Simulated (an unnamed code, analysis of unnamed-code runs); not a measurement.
# Na3CrCl6 (P-31c): a line between two Cl sites for an added hole, part 2 of 3

Aim: the energy barrier that a trapped hole meets when it moves from one Cl atom to another one nearby in Na3CrCl6 (P-31c). The model is a cell of 80 host atoms.

unnamed code; plane-wave PAW DFT, PBEsol+U; relaxation of all atoms of a supercell at fixed charge in a uniform background; PAW set soft_1.

So far. Step 2 (The cell without the carrier): The largest displacement from an ideal site is 0.029 Å.

### 3. The hole on the first site

The nearest neighbour or neighbours of the site start displaced and the site's starting moment is changed by the carrier's spin, since a carrier doesn't trap itself in the undistorted lattice.

Contents of A.relax/input.yaml:

```yaml
crystal:
  lattice:
    - [-10.22000688, 5.90052378, 11.98887651]
    - [10.22000688, -5.90052378, 11.98887651]
    - [3.40666899, 5.90052372, -11.98887651]
  atoms:
    - { symbol: Na, position: [0.375209, 0.375021, 0.000835] }
    - { symbol: Na, position: [0.374798, 0.874391, 0.499896] }
    - { symbol: Na, position: [0.874816, 0.374914, 0.500078] }
    - { symbol: Na, position: [0.875239, 0.875232, 0.000785] }
    - { symbol: Na, position: [0.107082, 0.108964, -0.025112] }
    - { symbol: Na, position: [0.125454, 0.625187, 0.500228] }
    - { symbol: Na, position: [0.625182, 0.124856, 0.500555] }
    - { symbol: Na, position: [0.625038, 0.624858, 8.0e-06] }
    - { symbol: Na, position: [0.394824, 0.061286, -7.0e-06] }
    - { symbol: Na, position: [0.396264, 0.576749, 0.510459] }
    - { symbol: Na, position: [0.895233, 0.061387, 0.500513] }
    - { symbol: Na, position: [0.894546, 0.561347, -0.000388] }
    - { symbol: Na, position: [0.18925, 0.356195, 0.501452] }
    - { symbol: Na, position: [0.18902, 0.855498, 7.0e-05] }
    - { symbol: Na, position: [0.689502, 0.355686, 0.00077] }
    - { symbol: Na, position: [0.689173, 0.855336, 0.500369] }
    - { symbol: Na, position: [0.104807, 0.438197, -0.000528] }
    - { symbol: Na, position: [0.105454, 0.938793, 0.500414] }
    - { symbol: Na, position: [0.605273, 0.43838, 0.499687] }
    - { symbol: Na, position: [0.605687, 0.938567, 0.000814] }
    - { symbol: Na, position: [0.311633, 0.144905, 0.500434] }
    - { symbol: Na, position: [0.311176, 0.64478, 0.0006] }
    - { symbol: Na, position: [0.811528, 0.144602, 0.000691] }
    - { symbol: Na, position: [0.811593, 0.644672, 0.500441] }
    - { symbol: Cr, position: [0.465804, 0.287386, 0.512813], spin: 3.0 }
    - { symbol: Cr, position: [0.458397, 0.791459, 0.000219], spin: 3.0 }
    - { symbol: Cr, position: [0.95857, 0.291668, 0.000541], spin: 3.0 }
    - { symbol: Cr, position: [0.958454, 0.791417, 0.499873], spin: 3.0 }
    - { symbol: Cr, position: [0.042059, 0.208772, 0.500789], spin: -3.0 }
    - { symbol: Cr, position: [0.04204, 0.70891, 0.000519], spin: -3.0 }
    - { symbol: Cr, position: [0.541988, 0.208418, -0.000133], spin: -3.0 }
    - { symbol: Cr, position: [0.542049, 0.70849, 0.500565], spin: -3.0 }
    - { symbol: Cl, position: [0.095268, 0.12349, 0.352538] }
    - { symbol: Cl, position: [0.094767, 0.623321, 0.851607] }
    - { symbol: Cl, position: [0.59474, 0.123118, 0.850979] }
    - { symbol: Cl, position: [0.594979, 0.622939, 0.351921] }
    - { symbol: Cl, position: [0.243608, 0.405285, 0.783005] }
    - { symbol: Cl, position: [0.243795, 0.905135, 0.282671] }
    - { symbol: Cl, position: [0.743624, 0.40492, 0.281985] }
    - { symbol: Cl, position: [0.74365, 0.904862, 0.78235] }
    - { symbol: Cl, position: [0.345144, 0.007211, 0.717967] }
    - { symbol: Cl, position: [0.345107, 0.507295, 0.218619] }
    - { symbol: Cl, position: [0.845285, 0.007399, 0.218543] }
    - { symbol: Cl, position: [0.845044, 0.507694, 0.718184] }
    - { symbol: Cl, position: [0.479633, 0.288973, 0.13445] }
    - { symbol: Cl, position: [0.479773, 0.789414, 0.63518] }
    - { symbol: Cl, position: [0.979148, 0.289203, 0.634452] }
    - { symbol: Cl, position: [0.979515, 0.789437, 0.13479] }
    - { symbol: Cl, position: [0.03953, 0.229289, 0.134973] }
    - { symbol: Cl, position: [0.038842, 0.728451, 0.633505] }
    - { symbol: Cl, position: [0.539683, 0.22976, 0.635134] }
    - { symbol: Cl, position: [0.53837, 0.728115, 0.133259] }
    - { symbol: Cl, position: [0.127136, 0.155217, 0.648547] }
    - { symbol: Cl, position: [0.126602, 0.654651, 0.147255] }
    - { symbol: Cl, position: [0.627154, 0.154533, 0.147088] }
    - { symbol: Cl, position: [0.627066, 0.654848, 0.648127] }
    - { symbol: Cl, position: [0.257451, 0.095011, 0.218637] }
    - { symbol: Cl, position: [0.256664, 0.595329, 0.718423] }
    - { symbol: Cl, position: [0.757232, 0.095113, 0.719116] }
    - { symbol: Cl, position: [0.756912, 0.594909, 0.217901] }
    - { symbol: Cl, position: [0.405095, 0.377044, 0.648075] }
    - { symbol: Cl, position: [0.405524, 0.877179, 0.148912] }
    - { symbol: Cl, position: [0.905685, 0.377235, 0.149196] }
    - { symbol: Cl, position: [0.905258, 0.876806, 0.64818] }
    - { symbol: Cl, position: [0.372754, 0.344342, 0.351043], spin: 1.0 }
    - { symbol: Cl, position: [0.373621, 0.845235, 0.852706] }
    - { symbol: Cl, position: [0.872936, 0.3448, 0.852135] }
    - { symbol: Cl, position: [0.87322, 0.844731, 0.351789] }
    - { symbol: Cl, position: [0.155156, 0.49313, 0.282044] }
    - { symbol: Cl, position: [0.155099, 0.992857, 0.781994] }
    - { symbol: Cl, position: [0.654859, 0.493468, 0.78167] }
    - { symbol: Cl, position: [0.655411, 0.992632, 0.282461] }
    - { symbol: Cl, position: [0.020975, 0.210816, 0.866119] }
    - { symbol: Cl, position: [0.021235, 0.710878, 0.366021] }
    - { symbol: Cl, position: [0.521626, 0.211273, 0.366725] }
    - { symbol: Cl, position: [0.520806, 0.710572, 0.865815] }
    - { symbol: Cl, position: [0.461629, 0.271835, 0.867041] }
    - { symbol: Cl, position: [0.461862, 0.771704, 0.367348] }
    - { symbol: Cl, position: [0.961753, 0.271862, 0.367394] }
    - { symbol: Cl, position: [0.962061, 0.772511, 0.867871] }
total_charge: 1
basis:
  ecutwfc: 420
  xc_grid: 2
hamiltonian:
  xc: pbesol
  hubbard:
    sites:
      - { species: Cr, l: d, u_eff: 4.0 }
      - { species: Cl, l: p, u_eff: 6.0 }
    projectors: ortho-atomic
  pseudopotentials: { kind: paw, paw: { folder: soft_1 }, xc_functional: pbe }
kpoints:
  mp_grid: { grid: [1, 1, 1] }
magnetization:
  spin_polarized: true
  initial_magnetization: 1
  spin_locking: { lock_magnetization: hard }
scf:
  occupations: { method: fermi_dirac, width: 0.01 }
  max_iter: 120
  lower_state_search: "off"
output:
  forces: true
relax:
  f_tol: 0.015
  max_steps: 70
  escape_saddle: false
checkpoint:
  write: "../A.relax.run"
  compress: false
  write_wavefunctions: true
  write_every: 100000
```

The run is started by

```sh
$ dft run input.yaml --threads 8 --pin off --max-ram 17899MiB --backend cpu --events-out ev --progress --plain --runs-dir out
```

Numbers of over 12 decimals in the logs are rounded to 6 here.

The log of the run:

```text
[...]
Crystal: 80 atoms, lattice volume = 1927.920 Å³
Basis set: ecut = 420 eV, 37673 PW (Γ), exchange–correlation on 240×240×192 points (8 copies of the dense FFT grid, shifted against one another)
Bands: 412, of which v1, the nominal top of the filled ones, is band 332 counted from 1 (331 counted from 0)
Symmetry: 1 space group operations
[...]
k-points: 1
[...]
Starting moments: Σ|m| = 25 μB on 9 of 80 sites
[...]
SCF iter   1: F=—  HF=-113190.207036 eV  |F-HF|=—  |Δ(HF+E_count)|=         —  Δρ=3.29e-2 (↑3.24e-2 ↓3.29e-2)  dr2=5.64e1  dr2_m=2.75e0  M=1.000 μB ∫|m|=32.968 μB  β_m=0.30  ethr=3.10e-3  ⟨swp⟩=6.0  Hψ=3123  notcnv=0  defer=60
[...]
SCF iter  15: F=-113188.240155 eV  HF=-113188.240156 eV  |F-HF|=9.83e-7  |Δ(HF+E_count)|=   2.71e-5  Δρ=8.67e-6 (↑8.67e-6 ↓7.27e-6)  dr2=3.51e-6  dr2_m=3.85e-7  M=1.000 μB ∫|m|=31.453 μB  ethr=8.48e-10  ⟨swp⟩=5.0  Hψ=2528  notcnv=0
SCF 1 converged in 15 iterations: F = -113188.240155 eV  dr2 = 3.51e-6
[...]
relax step   1: F+E_penalty+E_count = -113188.24015482 eV  Δ(F+E_penalty+E_count) = +0.000e0 eV  max|allowed force component| = 9.031e-1 eV/Å  Δτ_max = 0.0000 Å  (15 SCF iters, dr2 threshold 5.63e-6 eV, accepted)
[...]
relax step   2: F+E_penalty+E_count = -113188.64761292 eV  Δ(F+E_penalty+E_count) = -4.075e-1 eV  max|allowed force component| = 2.758e-1 eV/Å  Δτ_max = 0.1942 Å  (15 SCF iters, dr2 threshold 5.10e-5 eV, accepted)
relax step   3: F+E_penalty+E_count = -113188.74297691 eV  Δ(F+E_penalty+E_count) = -9.536e-2 eV  max|allowed force component| = 1.589e-1 eV/Å  Δτ_max = 0.1360 Å  (22 SCF iters, dr2 threshold 4.76e-6 eV, accepted)
relax step   4: F+E_penalty+E_count = -113188.77937950 eV  Δ(F+E_penalty+E_count) = -3.640e-2 eV  max|allowed force component| = 1.489e-1 eV/Å  Δτ_max = 0.1543 Å  (18 SCF iters, dr2 threshold 2.36e-6 eV, accepted)
relax step   5: F+E_penalty+E_count = -113188.79584196 eV  Δ(F+E_penalty+E_count) = -1.646e-2 eV  max|allowed force component| = 9.786e-2 eV/Å  Δτ_max = 0.1163 Å  (11 SCF iters, dr2 threshold 7.36e-6 eV, accepted)
relax step   6: F+E_penalty+E_count = -113188.78356890 eV  Δ(F+E_penalty+E_count) = +1.227e-2 eV  max|allowed force component| = 1.154e-1 eV/Å  Δτ_max = 0.0923 Å  (13 SCF iters, dr2 threshold 4.14e-6 eV, rejected (line search))
relax step   7: F+E_penalty+E_count = -113188.80399899 eV  Δ(F+E_penalty+E_count) = -8.157e-3 eV  max|allowed force component| = 1.269e-2 eV/Å  Δτ_max = 0.0444 Å  (15 SCF iters, accepted)
relax step   8: F+E_penalty+E_count = -113188.80444662 eV  Δ(F+E_penalty+E_count) = -4.476e-4 eV  max|allowed force component| = 2.866e-2 eV/Å  Δτ_max = 0.0191 Å  (15 SCF iters, accepted)
SCF iter   1: F=—  HF=-113188.805137 eV  |F-HF|=—  |Δ(HF+E_count)|=         —  Δρ=2.19e-4 (↑2.03e-4 ↓2.19e-4)  dr2=8.07e-4  dr2_m=3.27e-4  M=1.000 μB ∫|m|=31.492 μB  β_m=0.30  ethr=1.16e-6  ⟨swp⟩=5.0  Hψ=1995  notcnv=0  defer=144
[...]
SCF iter   9: F=-113188.805217 eV  HF=-113188.805217 eV  |F-HF|=8.41e-9  |Δ(HF+E_count)|=   8.38e-8  Δρ=9.12e-7 (↑6.32e-7 ↓9.12e-7)  dr2=2.72e-8  dr2_m=4.65e-9  M=1.000 μB ∫|m|=31.492 μB  ethr=7.39e-12  ⟨swp⟩=2.0  Hψ=2374  notcnv=0
SCF 9 converged in 9 iterations: F = -113188.805217 eV  dr2 = 2.72e-8
relax step   9: F+E_penalty+E_count = -113188.80521737 eV  Δ(F+E_penalty+E_count) = -7.707e-4 eV  max|allowed force component| = 1.057e-2 eV/Å  Δτ_max = 0.0052 Å  (9 SCF iters, accepted)
NSCF: frozen V_eff on 1 k-points
[...]
SCF converged after 9 iterations
Stability checked in part: among states of this total moment the steps that led to this state did not find it unstable. No probe was made; neither looks for a lower state of another moment (fixed_total_moment; see scf.lower_state_search)
Magnetization: 1.0000 μB (332.0000 up, 331.0000 down)
Absolute magnetization: 31.4957 μB (∫|ρ↑−ρ↓|, with the PAW one-centre terms)
[...]
Per-site moments (μB) at R_I (Å): [(-0.0011319, 1.132390), (-0.00117281, 1.138108), (-0.00118422, 1.135569), [... 77 left out ...]
Free energy (F): -113188.805217 eV
[...]
Internal energy: -113188.805217 eV  (E = F + TS)
E sigma→0 (E₀):  -113188.805217 eV
Fermi energy:    0.168373 (↑ 0.159625, ↓ 0.407892) eV
[...]
--- Forces (eV/Å), atoms counted from 1 ---
  atom   1  Na    -0.00049391     0.00056493    -0.00007389
  atom   2  Na    -0.00021366    -0.00079041    -0.00024560
  [... 7 atoms left out ...]
  atom  10  Na     0.00460495    -0.00026400     0.00442531
  [... 8 atoms left out ...]
  atom  19  Na    -0.00155271     0.00190177     0.00038415
  [... 5 atoms left out ...]
  atom  25  Cr     0.00656078    -0.01057090     0.00005201
  [... 6 atoms left out ...]
  atom  32  Cr    -0.00475073    -0.00332429     0.00188916
  [... 9 atoms left out ...]
  atom  42  Cl    -0.00083641     0.00071928     0.00076984
  [... 2 atoms left out ...]
  atom  45  Cl     0.00031623    -0.00047588    -0.00124200
  [... 10 atoms left out ...]
  atom  56  Cl    -0.00121889    -0.00125234    -0.00175572
  [... 8 atoms left out ...]
  atom  65  Cl    -0.00061715    -0.00150982     0.00214549
  [... 5 atoms left out ...]
  atom  71  Cl    -0.00024488     0.00715874    -0.00295034
  [... 4 atoms left out ...]
  atom  76  Cl    -0.00148171    -0.00089053    -0.00100220
  [... 4 atoms left out ...]
  max |Σ_I F_I| component: 5.04e-5 eV/Å
--- Band table (eV) ---
[...]
Occupation matrices written to <dir>
--- Relaxed structure (9 steps of the walk, 8 accepted, 0 SCFs on fresh bases) ---
  F+E_penalty+E_count = -113188.80521737 eV   max|allowed force component| = 1.057e-2 eV/Å
  atoms:
    - { symbol: Na, position: [0.371041, 0.376003, -0.000370] }
    - { symbol: Na, position: [0.380248, 0.882598, 0.507369] }
    [... 7 atoms left out ...]
    - { symbol: Na, position: [0.396893, 0.602271, 0.526013] }
    [... 8 atoms left out ...]
    - { symbol: Na, position: [0.636091, 0.455132, 0.518881] }
    [... 5 atoms left out ...]
    - { symbol: Cr, position: [0.463977, 0.287423, 0.506450] }
    [... 6 atoms left out ...]
    - { symbol: Cr, position: [0.546798, 0.713034, 0.506002] }
    [... 9 atoms left out ...]
    - { symbol: Cl, position: [0.345589, 0.516394, 0.229631] }
    [... 2 atoms left out ...]
    - { symbol: Cl, position: [0.473086, 0.290103, 0.134643] }
    [... 10 atoms left out ...]
    - { symbol: Cl, position: [0.623198, 0.653033, 0.645868] }
    [... 8 atoms left out ...]
    - { symbol: Cl, position: [0.339526, 0.351853, 0.330441] }
    [... 5 atoms left out ...]
    - { symbol: Cl, position: [0.648048, 0.489293, 0.766057] }
    [... 4 atoms left out ...]
    - { symbol: Cl, position: [0.522532, 0.709191, 0.865169] }
    [... 4 atoms left out ...]
```

Elapsed: 6.4 min, on 8 threads of Arm Neoverse V2, shared host; peak memory 4.7 GiB.

Step by step:

| step | energy less that of the first step (eV) | largest force component (eV/Å) |
| --- | --- | --- |
| 1 | 0.0000 | 0.9031 |
| 2 | -0.4075 | 0.2758 |
| 3 | -0.5028 | 0.1589 |
| 4 | -0.5392 | 0.1489 |
| 5 | -0.5557 | 0.0979 |
| 6 | -0.5434 | 0.1154 |
| 7 | -0.5638 | 0.0127 |
| 8 | -0.5643 | 0.0287 |
| 9 | -0.5651 | 0.0106 |

Relaxation step 6 was tried and not accepted.

The atoms that moved most (Å):

| atom | dx | dy | dz | length |
| --- | --- | --- | --- | --- |
| Cl65 | 0.346 | -0.362 | -0.061 | 0.505 |
| Na19 | -0.078 | 0.196 | 0.340 | 0.400 |
| Na10 | 0.307 | -0.055 | 0.127 | 0.337 |
| Cl46 | 0.129 | 0.138 | 0.194 | 0.271 |
| Cl44 | -0.150 | 0.178 | -0.071 | 0.243 |
| Na5 | -0.031 | -0.104 | -0.177 | 0.208 |
| Cl64 | -0.088 | -0.175 | -0.049 | 0.202 |
| Cl60 | -0.131 | -0.032 | 0.085 | 0.160 |

The moves above count from the input, in which the site's nearest neighbours were already displaced; the distances below compare with the cell without the carrier.

Distances from Cl65 without and with the hole:

| atom | without (Å) | with (Å) |
| --- | --- | --- |
| Cr25 | 2.37 | 2.89 |
| Na10 | 2.73 | 2.96 |
| Na5 | 2.79 | 3.00 |
| Na19 | 2.87 | 3.64 |

The largest changes of the moments are 0.88 μB on Cl65, -0.04 μB on Cl51 and -0.03 μB on Cr25. The largest part sits on the chosen site.

### 4. The hole on the second site

The same start is made on the second site, to get the end of the hop.

Contents of B.relax/input.yaml:

```yaml
crystal:
  lattice:
    - [-10.22000688, 5.90052378, 11.98887651]
    - [10.22000688, -5.90052378, 11.98887651]
    - [3.40666899, 5.90052372, -11.98887651]
  atoms:
    - { symbol: Na, position: [0.375209, 0.375021, 0.000835] }
    - { symbol: Na, position: [0.374798, 0.874391, 0.499896] }
[... 7 atom lines left out ...]
    - { symbol: Na, position: [0.394622, 0.560904, 0.499645] }
[... 8 atom lines left out ...]
    - { symbol: Na, position: [0.603673, 0.422576, 0.488873] }
[... 22 atom lines left out ...]
    - { symbol: Cl, position: [0.345107, 0.507295, 0.218619] }
[... 13 atom lines left out ...]
    - { symbol: Cl, position: [0.627066, 0.654848, 0.648127], spin: 1.0 }
[... 8 atom lines left out ...]
    - { symbol: Cl, position: [0.372754, 0.344342, 0.351043] }
[... 5 atom lines left out ...]
    - { symbol: Cl, position: [0.654859, 0.493468, 0.78167] }
[... 8 atom lines left out ...]
    - { symbol: Cl, position: [0.962061, 0.772511, 0.867871] }
total_charge: 1
basis:
  ecutwfc: 420
  xc_grid: 2
hamiltonian:
  xc: pbesol
  hubbard:
    sites:
      - { species: Cr, l: d, u_eff: 4.0 }
      - { species: Cl, l: p, u_eff: 6.0 }
    projectors: ortho-atomic
  pseudopotentials: { kind: paw, paw: { folder: soft_1 }, xc_functional: pbe }
kpoints:
  mp_grid: { grid: [1, 1, 1] }
magnetization:
  spin_polarized: true
  initial_magnetization: 1
  spin_locking: { lock_magnetization: hard }
scf:
  occupations: { method: fermi_dirac, width: 0.01 }
  max_iter: 120
  lower_state_search: "off"
output:
  forces: true
relax:
  f_tol: 0.015
  max_steps: 70
  escape_saddle: false
checkpoint:
  write: "../B.relax.run"
  compress: false
  write_wavefunctions: true
  write_every: 100000
```

The log of the run:

```text
[...]
Crystal: 80 atoms, lattice volume = 1927.920 Å³
Basis set: ecut = 420 eV, 37673 PW (Γ), exchange–correlation on 240×240×192 points (8 copies of the dense FFT grid, shifted against one another)
Bands: 412, of which v1, the nominal top of the filled ones, is band 332 counted from 1 (331 counted from 0)
Symmetry: 1 space group operations
[...]
k-points: 1
[...]
Starting moments: Σ|m| = 25 μB on 9 of 80 sites
[...]
SCF iter   1: F=—  HF=-113190.601273 eV  |F-HF|=—  |Δ(HF+E_count)|=         —  Δρ=3.31e-2 (↑3.24e-2 ↓3.31e-2)  dr2=5.81e1  dr2_m=2.78e0  M=1.000 μB ∫|m|=33.361 μB  β_m=0.30  ethr=3.10e-3  ⟨swp⟩=6.0  Hψ=3128  notcnv=0  defer=61
[...]
F+E_penalty+E_count = -113188.81476911 eV   max|allowed force component| = 1.493e-2 eV/Å
  atoms:
    - { symbol: Na, position: [0.373659, 0.373777, -0.001040] }
    - { symbol: Na, position: [0.372270, 0.878504, 0.504275] }
[...]
- { symbol: Na, position: [0.363466, 0.543743, 0.480733] }
[...]
- { symbol: Na, position: [0.603612, 0.398018, 0.474426] }
[...]
- { symbol: Cr, position: [0.453590, 0.286961, 0.494044] }
[...]
- { symbol: Cr, position: [0.538323, 0.712612, 0.497295] }
[...]
- { symbol: Cl, position: [0.352873, 0.510924, 0.235628] }
[...]
- { symbol: Cl, position: [0.477895, 0.290853, 0.135210] }
[...]
- { symbol: Cl, position: [0.658610, 0.650387, 0.667387] }
    [... 8 atoms left out ...]
    - { symbol: Cl, position: [0.376847, 0.346127, 0.353015] }
    [... 5 atoms left out ...]
    - { symbol: Cl, position: [0.654460, 0.484018, 0.770179] }
    [... 4 atoms left out ...]
    - { symbol: Cl, position: [0.526871, 0.709801, 0.865393] }
    [... 4 atoms left out ...]
[key lines of the parts left out:]
SCF converged after 19 iterations
Magnetization: 1.0000 μB (332.0000 up, 331.0000 down)
Free energy (F): -113188.814769 eV
Fermi energy:    0.162346 (↑ 0.584479, ↓ 0.153537) eV
```

It took 5.1 min on 8 threads; peak memory 4.7 GiB.

Distances from Cl56 without and with the hole:

| atom | without (Å) | with (Å) |
| --- | --- | --- |
| Cr32 | 2.37 | 2.79 |
| Na19 | 2.73 | 3.01 |
| Na4 | 2.79 | 3.01 |
| Na10 | 2.87 | 3.64 |

The largest changes of the moments are 0.78 μB on Cl56, 0.04 μB on Cl78 and 0.02 μB on Cr32. The largest part sits on the chosen site.

(Part 2 of 3 ends here.)

[Logs are printed without paths, hosts, clocks, repeated set-up lines and the standing remarks that a program may print on its own settings, such as how far it seeks lower states.]

[Hosts, paths, dates, database ids (printed as entryN), source tags and the programs' standing remarks are cut or masked in the printed files.]
